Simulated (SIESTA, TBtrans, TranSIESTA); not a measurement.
# 5 atomic layers of CdS(001), S-terminated, between Ag(100) leads: electron transport

Which level of theory is enough for the transmission of 5 atomic layers of CdS(001), S-terminated, between Ag(100) leads? The current runs along the third cell vector; the first and last atoms are layers of the leads.

Calculated with SIESTA 5.4.2, TranSIESTA 5.4.2 and TBtrans 5.4.2; PBE, numerical atomic orbitals (DZP), PseudoDojo norm-conserving files converted to PSML; other levels are named step by step, in the first sound run; inputs show where later runs differ.

## Step 1: Set-up

The cell holds 31 atoms: 26 Ag, 3 S and 2 Cd. Cell: a = 4.150 Å, b = 4.150 Å, c = 33.970 Å, α = 90.0°, β = 90.0°, γ = 90.0°. Regions: left electrode layer, 8 atoms (8 Ag); scattering region, 15 atoms (10 Ag, 3 S and 2 Cd); right electrode layer, 8 atoms (8 Ag). The structure's axis is c.

Coordinates:

```xyz
31
Lattice="4.1500 0.0000 0.0000 0.0000 4.1500 0.0000 0.0000 0.0000 33.9704" Properties=species:S:1:pos:R:3 pbc="T T T"
Ag    0.0000    0.0000    1.0375
Ag    2.0750    2.0750    1.0375
Ag    2.0750    0.0000    3.1125
Ag    0.0000    2.0750    3.1125
Ag    0.0000    0.0000    5.1875
Ag    2.0750    2.0750    5.1875
Ag    2.0750    0.0000    7.2625
Ag    0.0000    2.0750    7.2625
Ag    0.0000    0.0000    9.3375
Ag    2.0750    2.0750    9.3375
Ag    2.0750    0.0000   11.4125
Ag    0.0000    2.0750   11.4125
S     0.0000    0.0000   12.9457
Cd    2.0750    0.0000   14.4467
S     2.0750    2.0750   15.9477
Cd    0.0000    2.0750   17.4487
S     0.0000    0.0000   18.9496
Ag    2.0750    0.0000   20.4829
Ag    0.0000    2.0750   20.4829
Ag    0.0000    0.0000   22.5579
Ag    2.0750    2.0750   22.5579
Ag    2.0750    0.0000   24.6329
Ag    0.0000    2.0750   24.6329
Ag    0.0000    0.0000   26.7079
Ag    2.0750    2.0750   26.7079
Ag    2.0750    0.0000   28.7829
Ag    0.0000    2.0750   28.7829
Ag    0.0000    0.0000   30.8579
Ag    2.0750    2.0750   30.8579
Ag    2.0750    0.0000   32.9329
Ag    0.0000    2.0750   32.9329
```

## Step 2: One principal layer of the lead

The half-infinite leads enter through self-energies, which come from the Hamiltonian of one bulk principal layer. This run also gives the lead's Fermi level, to which the junction is matched.

File ELEC.fdf:

```
SystemLabel ELEC
NumberOfAtoms 8
NumberOfSpecies 3
%block ChemicalSpeciesLabel
  1 47 Ag
  2 16 S
  3 48 Cd
%endblock ChemicalSpeciesLabel
LatticeConstant 1.0 Ang
%block LatticeVectors
  4.150000 0.000000 0.000000
  0.000000 4.150000 0.000000
  0.000000 0.000000 8.300000
%endblock LatticeVectors
AtomicCoordinatesFormat Ang
%block AtomicCoordinatesAndAtomicSpecies
  0.000000 0.000000 1.037500 1
  2.075000 2.075000 1.037500 1
  2.075000 0.000000 3.112500 1
  0.000000 2.075000 3.112500 1
  0.000000 0.000000 5.187500 1
  2.075000 2.075000 5.187500 1
  2.075000 0.000000 7.262500 1
  0.000000 2.075000 7.262500 1
%endblock AtomicCoordinatesAndAtomicSpecies
XC.Functional GGA
XC.Authors PBE
PAO.BasisSize DZP
PAO.EnergyShift 0.01 Ry
PAO.SplitNorm 0.15
Mesh.Cutoff 300 Ry
ElectronicTemperature 300 K
Spin non-polarized
MaxSCFIterations 200
SCF.MustConverge true
SCF.DM.Tolerance 0.0001
SCF.H.Tolerance 0.001 eV
SCF.Mixer.Method Pulay
SCF.Mixer.Weight 0.05
SCF.Mixer.History 10
WriteMullikenPop 1
%block kgrid.MonkhorstPack
  6 0 0 0.0
  0 6 0 0.0
  0 0 12 0.0
%endblock kgrid.MonkhorstPack
Diag.ParallelOverK true
TS.HS.Save true
TS.DE.Save true
```

Launch:

```console
$ OMP_NUM_THREADS=1 mpirun -n 4 siesta ELEC.fdf > dzp.lead.out
```

Log:

```text
[set-up: chosen lines alone; mixer, timer, moment and ruler lines and repeats of a warning are left out throughout]
                           *  WELCOME TO SIESTA  *
reinit: Reading from file ELEC.fdf
reinit: System Label: ELEC
Semicore shell(s) with  8 electrons included in the valence for Ag
Semicore shell(s) with  8 electrons included in the valence for Cd
%block PAO.Basis                 # Define Basis set
# WARNING: This information might be incomplete!
Ag                    5                    # Species label, number of l-shells
 n=4   0   1                         # n, l, Nzeta
   2.481
   1.000
 n=5   0   2                         # n, l, Nzeta
   6.899      5.057
   1.000      1.000
 n=4   1   1                         # n, l, Nzeta
   2.799
   1.000
 n=5   1   1                         # n, l, Nzeta
   6.899
   1.000
 n=4   2   2                         # n, l, Nzeta
   4.369      2.859
   1.000      1.000
S                     2                    # Species label, number of l-shells
 n=3   0   2                         # n, l, Nzeta
   4.449      3.085
   1.000      1.000
 n=3   1   2 P   1                   # n, l, Nzeta, Polarization, NzetaPol
   5.501      3.851
   1.000      1.000
Cd                    5                    # Species label, number of l-shells
 n=4   0   1                         # n, l, Nzeta
   2.393
   1.000
 n=5   0   2                         # n, l, Nzeta
   6.588      4.810
   1.000      1.000
 n=4   1   1                         # n, l, Nzeta
   2.689
   1.000
 n=5   1   1                         # n, l, Nzeta
   6.588
   1.000
 n=4   2   2                         # n, l, Nzeta
   3.960      2.575
   1.000      1.000
%endblock PAO.Basis
siesta: System type = bulk
initatomlists: Number of atoms, orbitals, and projectors:      8   152   144
redata: Spin configuration                          = none
redata: Mesh Cutoff                                 =   300.0000 Ry
redata: Max. number of SCF Iter                     =      200
Total number of electrons:   152.000000
siesta: k-grid: Number of k-points = 240
Attempting to read DM from file... Failed...
InitMesh: MESH = 48 x 48 x 90 = 207360
InitMesh: Mesh cutoff (required, used) =   300.000   324.961 Ry
[...]
iscf     Eharris(eV)        E_KS(eV)     FreeEng(eV)     dDmax    Ef(eV) dHmax(eV)
   scf:    1   -33626.765966   -33702.367965   -33702.377704  1.337438 -0.231572 13.179161
   scf:    2   -33720.193649   -33711.501987   -33711.512047  0.179377 -0.526206 11.363731
   scf:    3   -33748.043763   -33737.054961   -33737.061455  0.850529 -1.933627  0.555335
   scf:    4   -33736.408120   -33736.864621   -33736.870431  0.087527 -2.103785  1.002022
   scf:    5   -33737.217442   -33737.090571   -33737.097038  0.108393 -2.141066  0.178286
   scf:    6   -33737.091818   -33737.094392   -33737.100808  0.011917 -2.100508  0.074583
   scf:    7   -33737.095800   -33737.095522   -33737.101974  0.007305 -2.106330  0.007786
mix: Pulay -- inversion failed, > SVD [rank/size] 3 / 6
   scf:    8   -33737.095524   -33737.095523   -33737.101975  0.000057 -2.106058  0.007202
   scf:    9   -33737.095532   -33737.095528   -33737.101979  0.000145 -2.106015  0.005878
   scf:   10   -33737.095534   -33737.095531   -33737.101982  0.000119 -2.105980  0.004802
   scf:   11   -33737.095535   -33737.095533   -33737.101983  0.000097 -2.105953  0.003923
   scf:   12   -33737.095536   -33737.095535   -33737.101985  0.000100 -2.105977  0.003268
   scf:   13   -33737.095541   -33737.095539   -33737.101987  0.000335 -2.105829  0.000022
   scf:   14   -33737.095539   -33737.095539   -33737.101987  0.000000 -2.105829  0.000021
SCF Convergence by DM+H criterion
max |DM_out - DM_in|         :     0.0000002941
max |H_out - H_in|      (eV) :     0.0000211428
SCF cycle converged after 14 iterations
[...]
siesta: E_KS(eV) =           -33737.0955
[...]
Max    0.000479    constrained
[...]
siesta: Final energy (eV):
siesta:  Band Struct. =   -4818.943454
siesta:       Kinetic =   11528.622797
siesta:       Hartree =    7948.866836
siesta:         Edftu =       0.000000
siesta:       Eso     =       0.000000
siesta:    Ext. field =       0.000000
siesta:         Exch. =   -4763.548441
siesta:         Corr. =    -275.729129
siesta:     Bulk bias =       0.000000
siesta:   Exch.-corr. =   -5039.277570
siesta:  Ion-electron =  -28027.602796
siesta:       Ion-ion =  -20147.704805
siesta:       Ekinion =       0.000000
siesta: D3 dispersion =       0.000000
siesta:         Total =  -33737.095539
siesta:         Fermi =      -2.105829
[...]
WARNING: BASIS_ENTHALPY and BASIS_HARRIS_ENTHALPY files are deprecated. They will be removed in future releases.
[...]
Mulliken Atomic Populations:
Atom #   charge [q] valence [e]  Species
     1    -0.000000   19.000000  Ag
     2     0.000000   19.000000  Ag
     3    -0.000000   19.000000  Ag
     4     0.000000   19.000000  Ag
     5    -0.000000   19.000000  Ag
     6     0.000000   19.000000  Ag
     7    -0.000000   19.000000  Ag
     8     0.000000   19.000000  Ag
--------------------
 Total     0.000000
[...]
Job completed
Job completed
```

Wall time 26 s (4 MPI ranks of Arm Neoverse V1, shared host); peak memory 0.82 GiB.

This step gave:

- free energy: -33737.1020 eV
- Fermi energy: -2.106 eV
- orbitals: 152
- largest coupling past the next principal layer: 0 eV

SIESTA lists orbital radii in bohr. The longest on the lead's atoms, 6.90 bohr, is 3.65 Å, so two such orbitals overlap up to 7.30 Å; the nearest atoms of layers two apart are 10.58 Å apart. The projectors of the pseudopotentials let the Hamiltonian reach a little farther than the overlap.

A principal layer may touch only the next one. The stored Hamiltonian has no element past the next layer.

[end of part 1 of 4]

[Logs are printed without paths, hosts, clocks, repeated set-up lines and the standing remarks that a program may print on its own settings, such as how far it seeks lower states.]

[Hosts, paths, dates, database ids (printed as entryN), source tags and the programs' standing remarks are cut or masked in the printed files.]

[The hand estimate by Mott's formula is printed only where it lies within 25 % of the full integral.]
